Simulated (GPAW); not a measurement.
**Zr2NOS MXene monolayer in an electric field**

Aim: the dipole that a field along the normal induces in Zr2NOS MXene monolayer.

Main program and level: GPAW 26.7.0; GPAW, PAW setups; layer in a repeated cell with vacuum, relaxation of atoms and in-plane cell, in the first sound run; inputs show where later runs differ.

Report form: the programs' logs are mostly left out.

### 1. The structure

The cell holds 5 atoms: 1 S, 2 Zr, 1 N and 1 O. Its edges and angles: a = 3.217 Å, b = 3.217 Å, c = 19.637 Å, α = 90.0°, β = 90.0°, γ = 120.0°. Vacuum lies along c.

Coordinates:

```cif
data_structure
_symmetry_space_group_name_H-M 'P 1'
_symmetry_Int_Tables_number 1
_cell_length_a 3.2175
_cell_length_b 3.2175
_cell_length_c 19.6365
_cell_angle_alpha 90.000
_cell_angle_beta 90.000
_cell_angle_gamma 120.000
_cell_volume 176.05
loop_
_atom_site_label
_atom_site_type_symbol
_atom_site_fract_x
_atom_site_fract_y
_atom_site_fract_z
_atom_site_occupancy
S1 S 0.33333 0.66667 0.35648 1
Zr2 Zr 0.66667 0.33333 0.45093 1
N3 N 0.00000 0.00000 0.51558 1
Zr4 Zr 0.33333 0.66667 0.58023 1
O5 O 0.66667 0.33333 0.64352 1
```

### 2. Relaxing the atoms

The atoms are relaxed first, since the surface dipole, and with it the work function, follows the positions of the outer layers.

File run.py:

```python
import json
import numpy as np
from ase import Atoms
from ase.filters import FrechetCellFilter
from ase.optimize import BFGS
from gpaw import GPAW, PW

slab = Atoms(
    ['S', 'Zr', 'N', 'Zr', 'O'],
    positions=[
        [-0.00000, 1.85762, 7.00000],
        [1.60875, 0.92881, 8.85468],
        [0.00000, 0.00000, 10.12422],
        [-0.00000, 1.85762, 11.39376],
        [1.60875, 0.92881, 12.63653]],
    cell=[[3.2175, 0.0, 0.0], [-1.60875, 2.78644, 0.0], [0.0, 0.0, 19.6365]],
    pbc=[True, True, True])

slab.calc = GPAW(mode=PW(600), xc='PBE', kpts={'size': (12, 12, 1), 'gamma': True},
                 occupations={'name': 'fermi-dirac', 'width': 0.05}, nbands='160%',
                 convergence={'density': 1e-05}, maxiter=200,
                 symmetry={'tolerance': 1e-3}, txt='slab.txt')
result = {}
# The in-plane cell is free; stress needs a cell that repeats along all three vectors
path = []
opt = BFGS(FrechetCellFilter(slab, mask=[1, 1, 0, 0, 0, 1]), maxstep=0.2)
opt.attach(lambda: path.append((slab.get_potential_energy(), slab.positions.tolist(), slab.get_forces().tolist())))
result['relaxed'] = bool(opt.run(fmax=0.02, steps=45))
result['path'] = path
result['cell'] = slab.cell.tolist()
print('in-plane lattice', slab.cell.cellpar().round(4)[[0, 1, 5]])
energy = slab.get_potential_energy()
fermi = slab.calc.get_fermi_level()
v = slab.calc.get_electrostatic_potential().mean((0, 1)) - fermi
n = slab.calc.get_pseudo_density().mean((0, 1))
L = slab.cell[2, 2]
z = np.arange(len(v)) * L / len(v)
low, high = slab.positions[:, 2].min(), slab.positions[:, 2].max()
below, above = np.interp([low - 4.8, high + 4.8], z, v)
slopes = [np.interp(x, z, np.gradient(v, z)) for x in (low - 4.8, high + 4.8)]
eps = np.array([[slab.calc.get_eigenvalues(k, s) for k in range(len(slab.calc.get_ibz_k_points()))]
                for s in range(slab.calc.get_number_of_spins())]) - fermi
top, bottom = eps[eps < 0].max(), eps[eps > 0].min()
dipole = slab.get_dipole_moment()[2]
print(f'energy {energy:.4f} eV, Fermi level {fermi:.4f} eV, dipole {dipole:.5f} e A')
print(f'potential 4.8 A off the faces, from the Fermi level: lower {below:.4f} eV, upper {above:.4f} eV')
print(f'slope of the potential there: lower {slopes[0]:.5f}, upper {slopes[1]:.5f} eV/A')
print(f'nearest levels on the mesh: {top:.4f} and {bottom:.4f} eV')
print('magnetic moment', round(slab.get_magnetic_moment(), 3))
result.update(energy=energy, fermi=fermi, dipole=dipole, below=below, above=above, slopes=slopes, edges=[top, bottom],
              z=z.tolist(), v=v.tolist(), n=n.tolist(), positions=slab.positions.tolist(),
              forces=slab.get_forces(apply_constraint=False).tolist(), moments=slab.get_magnetic_moments().tolist())
json.dump(result, open('result.json', 'w'))
```

Started as:

```
$ OMP_NUM_THREADS=1 OPENBLAS_NUM_THREADS=1 python run.py
```

Elapsed: 7.7 min, on 1 thread of AMD EPYC 9B14 (Zen 4), shared host; peak memory 0.61 GiB.

This step gave:

- dipole along the normal: 0.09022 e·Å
- levels nearest the Fermi level on the mesh: -0.004461, 0.03553 eV from the Fermi level

The electrostatic potential energy of an electron (without an applied field's), less the Fermi level, planar mean oscillates, so the rows of the table below give means over windows of 1 Å about each position, cut where the curve ends. Its maxima inside the range that stand out by 2 % of the span (Å: eV): 7.9: -5.26, 9.7: -5.88, 10.6: -7.08. Its minima: 7.2: -16.8, 8.8: -21.8, 10.2: -11.9, 11.5: -22.5.

Electrostatic potential energy of an electron (without an applied field's), less the Fermi level, planar mean against z; means over each step:

z (Å), electrostatic potential energy of an electron (without an applied field's), less the Fermi level, planar mean (eV) and a bar from the least value:
```
        0        5.1 ##############################
        1        5.2 ##############################
        2        5.3 ##############################
        3        5.4 ##############################
        4        5.5 ##############################
        5        5.5 ##############################
        6        4.0 ############################
        7      -10.3 #########
        8       -8.7 ###########
        9      -16.8 
       10       -8.6 ###########
       11      -14.0 ####
       12      -15.7 #
       13       -0.3 ######################
       14        4.5 #############################
       15        4.7 #############################
       16        4.8 #############################
       17        4.9 #############################
       18        5.0 #############################
       19        5.1 #############################
```

Table of pseudo valence density, planar mean by z:

| z (Å) | pseudo valence density, planar mean (e/Å³) |
| --- | --- |
| 0.00 | 0 |
| 0.53 | 0 |
| 1.05 | 0 |
| 1.58 | 0 |
| 2.10 | 0 |
| 2.63 | 1.6e-6 |
| 3.16 | 7.6e-6 |
| 3.68 | 3.8e-5 |
| 4.21 | 2.0e-4 |
| 4.73 | 0.00106 |
| 5.26 | 0.00577 |
| 5.79 | 0.0320 |
| 6.31 | 0.158 |
| 6.84 | 0.390 |
| 7.36 | 0.440 |
| 7.89 | 0.423 |
| 8.42 | 0.705 |
| 8.94 | 1.04 |
| 9.47 | 0.458 |
| 9.99 | 0.611 |
| 10.52 | 0.555 |
| 11.05 | 0.659 |
| 11.57 | 1.14 |
| 12.10 | 0.818 |
| 12.62 | 0.672 |
| 13.15 | 0.131 |
| 13.68 | 0.0192 |
| 14.20 | 0.00306 |
| 14.73 | 5.2e-4 |
| 15.25 | 8.9e-5 |
| 15.78 | 1.6e-5 |
| 16.31 | 3.0e-6 |
| 16.83 | 0 |
| 17.36 | 0 |
| 17.88 | 0 |
| 18.41 | 0 |
| 18.94 | 0 |
| 19.46 | 0 |

The relaxation lowered the energy of the cell by 0.945 eV (energies extrapolated to zero smearing; the optimiser's log prints free energies). The largest force left on a free atom is 0.017 eV/Å.

### 3. Plane waves, PBE

With the geometry fixed, the planar mean of the potential gives the vacuum level on each side.

This step: GPAW, PAW setups; slab in vacuum (GPAW 26.7.0).

The cell differs from the one that the last finished run ended in (c 19.637 → 19.233 Å).

Changes to run.py since step 2:

```diff
@@ -3,4 +3,2 @@
 from ase import Atoms
-from ase.filters import FrechetCellFilter
-from ase.optimize import BFGS
 from gpaw import GPAW, PW
@@ -10,23 +8,16 @@
     positions=[
-        [-0.00000, 1.85762, 7.00000],
-        [1.60875, 0.92881, 8.85468],
-        [0.00000, 0.00000, 10.12422],
-        [-0.00000, 1.85762, 11.39376],
-        [1.60875, 0.92881, 12.63653]],
-    cell=[[3.2175, 0.0, 0.0], [-1.60875, 2.78644, 0.0], [0.0, 0.0, 19.6365]],
-    pbc=[True, True, True])
+        [-0.00000, 1.90784, 7.00000],
+        [1.65224, 0.95392, 8.61829],
+        [-0.00000, 0.00000, 9.99100],
+        [-0.00000, 1.90784, 11.29277],
+        [1.65224, 0.95392, 12.23348]],
+    cell=[[3.30448, -0.0, 0.0], [-1.65224, 2.86177, 0.0], [0.0, 0.0, 19.2335]],
+    pbc=[True, True, False])
 
-slab.calc = GPAW(mode=PW(600), xc='PBE', kpts={'size': (12, 12, 1), 'gamma': True},
+slab.calc = GPAW(mode=PW(500), xc='PBE', kpts={'size': (12, 12, 1), 'gamma': True},
                  occupations={'name': 'fermi-dirac', 'width': 0.05}, nbands='160%',
                  convergence={'density': 1e-05}, maxiter=200,
+                 poissonsolver={'dipolelayer': 'xy'},
                  symmetry={'tolerance': 1e-3}, txt='slab.txt')
 result = {}
-# The in-plane cell is free; stress needs a cell that repeats along all three vectors
-path = []
-opt = BFGS(FrechetCellFilter(slab, mask=[1, 1, 0, 0, 0, 1]), maxstep=0.2)
-opt.attach(lambda: path.append((slab.get_potential_energy(), slab.positions.tolist(), slab.get_forces().tolist())))
-result['relaxed'] = bool(opt.run(fmax=0.02, steps=45))
-result['path'] = path
-result['cell'] = slab.cell.tolist()
-print('in-plane lattice', slab.cell.cellpar().round(4)[[0, 1, 5]])
 energy = slab.get_potential_energy()
```

The job ended after 42 s (1 thread; peak memory 0.26 GiB).

Numbers from this step:

```yaml
dipole_along_the_normal: 0.05991 e·Å
levels_nearest_the_fermi_level_on_the_mesh: -0.003670, 0.03507 eV from the Fermi level
upper_work_function: 4.527 eV
lower_work_function: 5.672 eV
```

The electrostatic potential energy of an electron (without an applied field's), less the Fermi level, planar mean oscillates, so the rows of the table below give means over windows of 0.5 Å about each position, cut where the curve ends. Its maxima inside the range that stand out by 2 % of the span (Å: eV): 1.54: 5.67, 7.69: -5.23, 9.52: -5.84, 10.39: -7.16. Its minima: 7.02: -16.8, 8.66: -21.8, 10.00: -11.9, 11.25: -22.4.

The electrostatic potential energy of an electron (without an applied field's), less the Fermi level, planar mean by z; means over each step:

z (Å), electrostatic potential energy of an electron (without an applied field's), less the Fermi level, planar mean (eV) and a bar from the least value:
```
      0.0        5.3 ##############################
      0.5        5.6 ##############################
      1.0        5.7 ##############################
      1.5        5.7 ##############################
      2.0        5.7 ##############################
      2.5        5.7 ##############################
      3.0        5.7 ##############################
      3.5        5.7 ##############################
      4.0        5.7 ##############################
      4.5        5.7 ##############################
      5.0        5.6 ##############################
      5.5        5.2 #############################
      6.0        3.5 ###########################
      6.5       -3.9 ###################
      7.0      -14.8 ######
      7.5       -7.6 ##############
      8.0       -9.2 ############
      8.5      -19.8 
      9.0      -14.9 ######
      9.5       -6.8 ###############
     10.0      -10.4 ###########
     10.5       -8.3 ##############
     11.0      -17.6 ###
     11.5      -19.8 
     12.0      -13.3 ########
     12.5       -5.6 #################
     13.0        2.6 ##########################
     13.5        4.2 ############################
     14.0        4.5 #############################
     14.5        4.5 #############################
     15.0        4.5 #############################
     15.5        4.5 #############################
     16.0        4.5 #############################
     16.5        4.5 #############################
     17.0        4.5 #############################
     17.5        4.5 #############################
     18.0        4.5 #############################
     18.5        4.5 #############################
     19.0        4.7 #############################
```

The pseudo valence density, planar mean oscillates, so the rows of the table below give means over windows of 0.5 Å about each position, cut where the curve ends. Its maxima inside the range that stand out by 2 % of the span (Å: e/Å³): 7.31: 0.467, 8.66: 1.13, 10.00: 0.630, 11.35: 1.16, 12.12: 0.875. Its minima: 7.69: 0.425, 9.42: 0.453, 10.58: 0.488, 11.92: 0.820.

Pseudo valence density, planar mean against z; means over each step:

| z (Å) | pseudo valence density, planar mean (e/Å³) |
| --- | --- |
| 3.5 | 4.2e-5 |
| 4.0 | 2.0e-4 |
| 4.5 | 0.00102 |
| 5.0 | 0.00520 |
| 5.5 | 0.0256 |
| 6.0 | 0.121 |
| 6.5 | 0.317 |
| 7.0 | 0.402 |
| 7.5 | 0.447 |
| 8.0 | 0.519 |
| 8.5 | 0.979 |
| 9.0 | 0.739 |
| 9.5 | 0.502 |
| 10.0 | 0.609 |
| 10.5 | 0.534 |
| 11.0 | 0.848 |
| 11.5 | 1.02 |
| 12.0 | 0.840 |
| 12.5 | 0.589 |
| 13.0 | 0.148 |
| 13.5 | 0.0235 |
| 14.0 | 0.00424 |
| 14.5 | 7.4e-4 |
| 15.0 | 1.5e-4 |
| 15.5 | 3.0e-5 |

Force by atom:

| atom | x (eV/Å) | y (eV/Å) | z (eV/Å) | size |
| --- | --- | --- | --- | --- |
| S1 | 0.0000 | 0.0000 | 0.0131 | 0.0131 |
| Zr2 | 0.0000 | 0.0000 | -0.0238 | 0.0238 |
| N3 | 0.0000 | 0.0000 | -0.0109 | 0.0109 |
| Zr4 | 0.0000 | 0.0000 | -0.0107 | 0.0107 |
| O5 | 0.0000 | 0.0000 | 0.0899 | 0.0899 |

The potential is flat to 3.1e-4 eV/Å where it is read, so the vacuum is wide enough.

### 4. Field on

A uniform field along the normal polarises the slab; the atoms stay fixed, so this is the electronic response alone.

Changes to run.py since step 3:

```diff
@@ -4,2 +4,3 @@
 from gpaw import GPAW, PW
+from gpaw.external import ConstantElectricField
 
@@ -20,2 +21,3 @@
                  poissonsolver={'dipolelayer': 'xy'},
+                 external=ConstantElectricField(-0.2, [0, 0, 1]),
                  symmetry={'tolerance': 1e-3}, txt='slab.txt')
```

Elapsed: 2 min, on 1 thread; peak memory 0.54 GiB.

This step gave:

| Property | Result |
| --- | --- |
| dipole along the normal | -0.009682 e·Å |
| levels nearest the Fermi level on the mesh | -0.004006, 0.03534 eV from the Fermi level |
| potential below the slab, the applied field's own ramp left out | 4.967 eV from the Fermi level |
| potential above the slab, the applied field's own ramp left out | 5.151 eV from the Fermi level |

The electrostatic potential energy of an electron (without an applied field's), less the Fermi level, planar mean oscillates, so the rows of the table below give means over windows of 1 Å about each position, cut where the curve ends. Its maxima inside the range that stand out by 2 % of the span (Å: eV): 7.7: -5.60, 9.5: -5.86, 10.4: -7.01. Its minima: 7.0: -17.3, 8.7: -21.9, 10.0: -11.9, 11.3: -22.1.

Table of electrostatic potential energy of an electron (without an applied field's), less the Fermi level, planar mean by z; means over each step:

| z (Å) | electrostatic potential energy of an electron (without an applied field's), less the Fermi level, planar mean (eV) |
| --- | --- |
| 0 | 5.00 |
| 1 | 4.97 |
| 2 | 4.97 |
| 3 | 4.97 |
| 4 | 4.96 |
| 5 | 4.86 |
| 6 | 2.18 |
| 7 | -12.0 |
| 8 | -10.9 |
| 9 | -14.6 |
| 10 | -8.69 |
| 11 | -16.2 |
| 12 | -12.9 |
| 13 | 2.35 |
| 14 | 5.05 |
| 15 | 5.15 |
| 16 | 5.15 |
| 17 | 5.15 |
| 18 | 5.15 |
| 19 | 5.14 |

Force by atom:

| atom | x (eV/Å) | y (eV/Å) | z (eV/Å) | size |
| --- | --- | --- | --- | --- |
| S1 | 0.000 | 0.000 | 0.031 | 0.031 |
| Zr2 | 0.000 | 0.000 | -0.045 | 0.045 |
| N3 | 0.000 | 0.000 | 0.010 | 0.010 |
| Zr4 | 0.000 | 0.000 | -0.116 | 0.116 |
| O5 | 0.000 | 0.000 | 0.178 | 0.178 |

The dipole is now -0.00968 e Å, against 0.060 in the run without a field.

### 5. In a field

Changes to run.py since step 4:

```diff
@@ -21,3 +21,3 @@
                  poissonsolver={'dipolelayer': 'xy'},
-                 external=ConstantElectricField(-0.2, [0, 0, 1]),
+                 external=ConstantElectricField(-0.1, [0, 0, 1]),
                  symmetry={'tolerance': 1e-3}, txt='slab.txt')
```

The job ended after 2.3 min (1 thread; peak memory 0.54 GiB).

This step gave:

```yaml
dipole_along_the_normal: 0.02508 e·Å
levels_nearest_the_fermi_level_on_the_mesh: -0.003807, 0.03517 eV from the Fermi level
potential_below_the_slab_the_applied_field_s_own_ramp_left_out: 5.320 eV from the Fermi level
potential_above_the_slab_the_applied_field_s_own_ramp_left_out: 4.839 eV from the Fermi level
```

The electrostatic potential energy of an electron (without an applied field's), less the Fermi level, planar mean oscillates, so the rows of the table below give means over windows of 1 Å about each position, cut where the curve ends. Its maxima inside the range that stand out by 2 % of the span (Å: eV): 7.7: -5.42, 9.5: -5.85, 10.4: -7.09. Its minima: 7.0: -17.1, 8.7: -21.9, 10.0: -11.9, 11.3: -22.3.

The electrostatic potential energy of an electron (without an applied field's), less the Fermi level, planar mean by z; means over each step:

| z (Å) | electrostatic potential energy of an electron (without an applied field's), less the Fermi level, planar mean (eV) |
| --- | --- |
| 0 | 5.23 |
| 1 | 5.32 |
| 2 | 5.32 |
| 3 | 5.32 |
| 4 | 5.31 |
| 5 | 5.21 |
| 6 | 2.51 |
| 7 | -11.8 |
| 8 | -10.8 |
| 9 | -14.6 |
| 10 | -8.73 |
| 11 | -16.4 |
| 12 | -13.2 |
| 13 | 2.06 |
| 14 | 4.75 |
| 15 | 4.83 |
| 16 | 4.84 |
| 17 | 4.84 |
| 18 | 4.84 |
| 19 | 4.88 |

Force by atom:

| atom | x (eV/Å) | y (eV/Å) | z (eV/Å) | size |
| --- | --- | --- | --- | --- |
| S1 | 0.000 | 0.000 | 0.022 | 0.022 |
| Zr2 | 0.000 | 0.000 | -0.034 | 0.034 |
| N3 | 0.000 | 0.000 | 0.000 | 0.000 |
| Zr4 | 0.000 | 0.000 | -0.064 | 0.064 |
| O5 | 0.000 | 0.000 | 0.133 | 0.133 |

The dipole is now 0.0251 e Å, against 0.060 in the run without a field.

### 6. In a field

Changes to run.py since step 5:

```diff
@@ -21,3 +21,3 @@
                  poissonsolver={'dipolelayer': 'xy'},
-                 external=ConstantElectricField(-0.1, [0, 0, 1]),
+                 external=ConstantElectricField(-0.05, [0, 0, 1]),
                  symmetry={'tolerance': 1e-3}, txt='slab.txt')
```

Elapsed: 2 min, on 1 thread; peak memory 0.55 GiB.

### 7. In a field

Changes to run.py since step 6:

```diff
@@ -21,3 +21,3 @@
                  poissonsolver={'dipolelayer': 'xy'},
-                 external=ConstantElectricField(-0.05, [0, 0, 1]),
+                 external=ConstantElectricField(0.05, [0, 0, 1]),
                  symmetry={'tolerance': 1e-3}, txt='slab.txt')
```

Elapsed: 2.2 min, on 1 thread; peak memory 0.55 GiB.

### 8. Field on

Changes to run.py since step 7:

```diff
@@ -21,3 +21,3 @@
                  poissonsolver={'dipolelayer': 'xy'},
-                 external=ConstantElectricField(0.05, [0, 0, 1]),
+                 external=ConstantElectricField(0.1, [0, 0, 1]),
                  symmetry={'tolerance': 1e-3}, txt='slab.txt')
```

Run time: 2.3 min. Hardware: 1 thread; peak memory 0.55 GiB.

Table of electrostatic potential energy of an electron (without an applied field's), less the Fermi level, planar mean by z:

| z (Å) | electrostatic potential energy of an electron (without an applied field's), less the Fermi level, planar mean (eV) |
| --- | --- |
| 0.0 | 5.12 |
| 0.5 | 6.03 |
| 1.0 | 6.03 |
| 1.5 | 6.03 |
| 2.0 | 6.03 |
| 2.5 | 6.03 |
| 3.0 | 6.03 |
| 3.5 | 6.03 |
| 4.0 | 6.02 |
| 4.5 | 6.01 |
| 5.0 | 5.95 |
| 5.5 | 5.64 |
| 6.0 | 4.06 |
| 6.5 | -3.05 |
| 7.0 | -16.4 |
| 7.5 | -6.46 |
| 8.0 | -8.49 |
| 8.5 | -20.8 |
| 9.0 | -14.9 |
| 9.5 | -5.91 |
| 10.0 | -12.0 |
| 10.5 | -7.49 |
| 11.0 | -18.1 |
| 11.5 | -20.6 |
| 12.0 | -13.3 |
| 12.5 | -5.52 |
| 13.0 | 2.54 |
| 13.5 | 3.92 |
| 14.0 | 4.16 |
| 14.5 | 4.20 |
| 15.0 | 4.21 |
| 15.5 | 4.22 |
| 16.0 | 4.22 |
| 16.5 | 4.22 |
| 17.0 | 4.22 |
| 17.5 | 4.22 |
| 18.0 | 4.22 |
| 18.5 | 4.22 |
| 19.0 | 4.54 |

The dipole is now 0.0945 e Å, against 0.060 in the run without a field.

(Continued in part 2 of 2.)

[Logs are printed without paths, hosts, clocks, repeated set-up lines and the standing remarks that a program may print on its own settings, such as how far it seeks lower states.]

[Hosts, paths, dates, database ids (printed as entryN), source tags and the programs' standing remarks are cut or masked in the printed files.]
